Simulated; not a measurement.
# Screening length and gate capacitance of a 1T-PtSe₂/1T-SnSe₂ bilayer from its free monolayers

In a double-gated device with a two-dimensional channel, the capacitance between the gates fixes how much charge a volt puts on them. While the channel holds no free carriers, it acts as a dielectric. The question here is whether the dielectric effect of a sheet of 1T-PtSe₂ under a sheet of 1T-SnSe₂ can be had from the two free monolayers, without computing the bilayer's own response to a field. The first attempt below combines the two sheets wrongly; the error is found and corrected further on.

## From dipole to capacitance

Two ideal gate planes carry charge densities $\pm\sigma$. With no free charge between them, Gauss's law gives the same displacement $D=\sigma$ everywhere, and the field in the empty parts is $F_0=\sigma/\varepsilon_0$.

A sheet with induced dipole $p$ per cell area $A$ is a dipole layer, which lowers the voltage across it by $p/(\varepsilon_0A)$. For small fields $p=\alpha F_0$, where $\alpha$ is the response to the field outside, so that the depolarising field within the layer is already included. The voltage is lowered by

$$F_0\,\ell,\qquad \ell=\frac{\alpha}{\varepsilon_0A}.$$

For a slab of thickness $s$ and permittivity $\varepsilon$ the same length is $\ell=s(1-1/\varepsilon)$. A monolayer has no sharp thickness, so $s$ and $\varepsilon$ are each a matter of choice, but $\ell$ is not.

For gates a distance $d$ apart,

$$V=F_0(d-\ell),\qquad \frac{C}{A}=\frac{\varepsilon_0}{d-\ell},$$

where $\ell$ now belongs to the whole stack. Two unlike sheets can also carry a permanent dipole, though the full calculation finds almost none here. It would shift $V$ by a constant and leave the differential capacitance unchanged.

| quantity | symbol | value | unit | origin |
| --- | --- | --- | --- | --- |
| dipole of a cell per unit field along the normal, free 1T-PtSe₂ monolayer, atoms held, small fields | $\alpha_a$ | 0.3247 | e Å²/V | computed [1] |
| area of its cell | $A_a$ | 11.90 | Å² | computed [1] |
| dipole of a cell per unit field along the normal, free 1T-SnSe₂ monolayer, atoms held, small fields | $\alpha_b$ | 0.3720 | e Å²/V | computed [1] |
| area of its cell | $A_b$ | 12.67 | Å² | computed [1] |
| distance between the outermost atomic planes of the stack | $t$ | 8.574 | Å | computed [1] |
| area of the stack's cell | $A_s$ | 12.32 | Å² | computed [1] |
| distance between the mid-planes of neighbouring sheets | $d_{12}$ | 5.668 | Å | computed [2] |
| gap of the stack along its band path | $E_g$ | 0.3038 | eV | computed [2] |
| distance from the outermost atoms to each gate's charge plane | $g$ | 8 | Å | chosen condition |
| relative permittivity of SiO₂ in the definition of the equivalent oxide thickness | $\varepsilon_{ox}$ | 3.9 | – | convention |

[1] Computed: unnamed code, plane-wave DFT, PBE-D3(BJ), built-in PAW; response to a field along the normal, atoms held.

[2] Computed: unnamed code, plane-wave DFT, PBE-D3(BJ), built-in PAW.

Constants: $\varepsilon_0$ = 8.8542×10⁻¹² F/m; $e$ = 1.6022×10⁻¹⁹ C.

The polarisabilities are computed with the atoms held, so everything that follows is the electronic response.

## First attempt

In units suited to the data, the vacuum permittivity is

$$\tilde\varepsilon_0=\frac{8.8542\times10^{-12}}{1.6022\times10^{-19}}\times10^{-10}=0.005526\ \frac{e}{\mathrm{V\,Å}}.$$

The PtSe₂ sheet (a) and the SnSe₂ sheet (b) have

$$\ell_a=\frac{0.3247}{0.005526\times11.90}=4.938\ \mathrm{Å},\qquad
\ell_b=\frac{0.3720}{0.005526\times12.67}=5.313\ \mathrm{Å}.$$

For the stack, take the total dipole per unit field and divide by the total cell area:

$$\ell=\frac{0.3247+0.3720}{0.005526\times(11.90+12.67)}=5.131\ \mathrm{Å}.$$

The gates are $d=t+2g=8.574+2\times8=24.57$ Å apart, and

$$\frac{C}{A}=\frac{8.8542\times10^{-12}}{(24.57-5.131)\times10^{-10}}\times100=0.4555\ \mathrm{µF/cm^2},$$

where the factor 100 turns F/m² into µF/cm².

## The check that fails

The stack's 5.131 Å is less than the 5.313 Å of the SnSe₂ sheet alone. Sliding a polarisable PtSe₂ sheet into the gap would then have weakened the screening. Two identical sheets show the fault most clearly: the rule gives $2\alpha/(2\varepsilon_0A)$, the value of one sheet, however many are stacked.

Adding the areas describes sheets lying side by side, each covering its own part of the gate: capacitors in parallel. Here the two lie on top of each other and cover the same area. A uniformly polarised sheet makes no field outside itself, so each sheet feels the same $F_0$ and takes its own $F_0\ell_i$ off the voltage. These are capacitors in series, and the lengths add.

## Corrected values

$$\ell=\ell_a+\ell_b=4.938+5.313=10.25\ \mathrm{Å}$$

This exceeds the 8.574 Å between the outermost atomic planes, which no slab of that thickness with a positive permittivity could do. The electron clouds reach beyond those planes, and the case shows why $\ell$ is safer than a permittivity with an assumed thickness.

The vacuum gap of equal capacitance is

$$d_v=d-\ell=24.57-10.25=14.32\ \mathrm{Å},$$

and from it

$$\frac{C}{A}=\frac{8.8542\times10^{-12}}{14.32\times10^{-10}}\times100=0.6183\ \mathrm{µF/cm^2}.$$

The SiO₂ layer of the same capacitance has the thickness

$$\mathrm{EOT}=\varepsilon_{ox}d_v=\frac{3.9\times14.32}{10}=5.58\ \mathrm{nm}.$$

The effective permittivity of the whole space between the gates, empty parts included, is $d/d_v=24.57/14.32=1.72$.

One choice remains. In the computed stack both sheets share one cell, which stretches PtSe₂ and compresses SnSe₂. The sum above keeps each sheet's $\ell$. Keeping each $\alpha$ per cell instead gives

$$\ell'=\frac{0.3247+0.3720}{0.005526\times12.32}=10.23\ \mathrm{Å}.$$

## Against the full bilayer

| quantity | this estimate | held against | unit | estimate less reference |
| --- | --- | --- | --- | --- |
| screening length; reference: the whole stack in a field, dipole per area over ε₀ times the field | 10.25 | 10.34 (a) | Å | −0.090 (−0.9 %) |
| screening length with the stack's cell area | 10.23 | 10.34 (a) | Å | −0.11 (−1.1 %) |
| capacitance per area; reference: the same gates with the stack's own screening length | 0.6183 | 0.6222 (a) | µF/cm² | −0.0039 (−0.6 %) |

(a) Full calculation, as in [1].

The reference for the screening length is a density-functional calculation (PBE-D3(BJ)) of the whole free stack in a uniform field. The reference capacitance is that length put into the same formula, so it is no separate test of the gate model.

The sum falls short by 0.09 Å, about 1 %, so the two free monolayers do give the dielectric effect of the bilayer to that accuracy. The choice between the two strain rules moves it by only 0.02 Å, and the second rule moves it the wrong way. Both rules are simple guesses for a strained monolayer; its true change of response under strain could account for the rest. So could charge shifting from one sheet to the other in the field, which separate sheets cannot do and which would raise the stack's response, as the sign requires. Both causes are conjecture.

Monolayers and stack were computed at the same level, so the agreement supports the adding of lengths, not the polarisabilities themselves. Nor does it mean that the two layers are electronically independent: in the full calculation the field near the middle of the stack, between the layers, is only about a tenth of the applied one, so their electron clouds meet there. The model needs a stack without free carriers. The computed gap here is 0.3038 eV, without spin-orbit coupling, which can alter it in elements this heavy. Doping, or a field strong enough to close the gap, would end the dielectric picture, and contact with a real metal gate would shift charge as well.

## What limits the result

For the stated gate positions, the limiting input is the pair of polarisabilities. The screening length is proportional to them, with each sheet supplying about half. The capacitance follows more weakly:

$$\frac{\delta C}{C}=\frac{\ell}{d-\ell}\,\frac{\delta\ell}{\ell}\approx0.7\,\frac{\delta\ell}{\ell}.$$

An error of 3 % in both polarisabilities, taken as an example, thus changes the capacitance by about 2 %. Letting the atoms relax in the field would add an ionic part to $\alpha$, so the static capacitance lies above the electronic value found here.

Measured cost of this study's runs, whether or not they are used above (PBE-D3(BJ), k-mesh 12×12×1, cutoff 420 eV), on shared hosts:

| run | formula | atoms | hardware | runs | wall time |
| --- | --- | --- | --- | --- | --- |
| SCF, bands and DOS | SnPtSe4 | 6 | 4 threads of Intel Xeon at 2.50GHz (Skylake/Cascade Lake) | 1 | 35 s |
| SCF and bands | SnPtSe4 | 6 | 4 threads of Intel Xeon at 2.50GHz (Skylake/Cascade Lake) | 2 | 39 to 42 s each |
| SCF, bands and DOS | PtSe2 | 3 | 2 threads of Arm Neoverse V2 | 1 | 13 s |
| SCF and bands | PtSe2 | 3 | 2 threads of Arm Neoverse V2 | 2 | 13 s each |
| SCF, bands and DOS | SnSe2 | 3 | 2 threads of Intel Xeon Platinum 8488C (Sapphire Rapids) | 1 | 9.8 s |
| SCF and bands | SnSe2 | 3 | 2 threads of Intel Xeon Platinum 8488C (Sapphire Rapids) | 2 | 10 s each |
